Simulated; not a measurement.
Entries from a set of simulations; values are calculated unless marked as measured.

**SiNi, the end x = 0 of the MnP-type NiSi-NiGe line (64 atoms): geometry optimisation**

The cell holds 64 atoms: 32 Ni and 32 Si. Its edges and angles: a = 10.480 Å, b = 6.593 Å, c = 11.324 Å, α = 90.0°, β = 90.0°, γ = 90.0°. It derives from SiNi (MnP-type NiSi-NiGe), repeated 2×2×2. MnP-type NiSi-NiGe: 64 atoms, 0 of 32 Si sites given to Ge at random, cell and internal coordinates interpolated linearly between the end members (Vegard's rule), displaced by a Gaussian of 0.02 Å. Lattice constants are starting values near those of PBE; then relaxed.

| Property | Result |
| --- | --- |
| method | Kohn-Sham DFT, PBE, PAW (set soft_2), plane waves |
| program | unnamed code |
| settings of one run | cutoff 420 eV, 2×3×2 k-mesh, Fermi-Dirac occupations, smearing width 0.1 eV, threads 11, repeats 1×1×1, PAW set soft 2 |
| cost | 4 runs, 23 s in all on 1 × NVIDIA H100 80GB HBM3 with 11 threads of AMD EPYC 7R13 (Zen 3), shared host (the runs of this entry) |
| notes | This run has no spin polarisation, although Ni can carry a moment. The program’s warnings: near symmetry operation missed by atoms. Levels near the Fermi energy are neither full nor empty under the smearing, so no gap is quoted. The host structure and its lattice constant were typed by rule, without a check against the phase diagram. The main run has no spin polarisation, so moments on Ni can’t form in it, and no Hubbard term. |
| energy change in the relaxation | -6.491 meV/atom |
| r.m.s. displacement | 0.041 Å |
| largest displacement | 0.078 Å |
| free energy per atom | -3238.2779 eV/atom |
| density | 5.893 g/cm³ |
| pressure | -0.006257 GPa |
| r.m.s. force component | 0.00065 eV/Å |
| wall time of the 4 DFT runs | 23 s |

Relaxation lowers the energy by 6.49 meV/atom and moves atoms by 0.041 Å r.m.s.; the r.m.s. force component goes from 0.22 to 6.5e-4 eV/Å. Displacements are taken in the final cell, so they leave out its strain. The cell shrank by 0.1 % in volume.

[Hosts, paths, dates, database ids (printed as entryN), source tags and the programs' standing remarks are cut or masked in the printed files.]
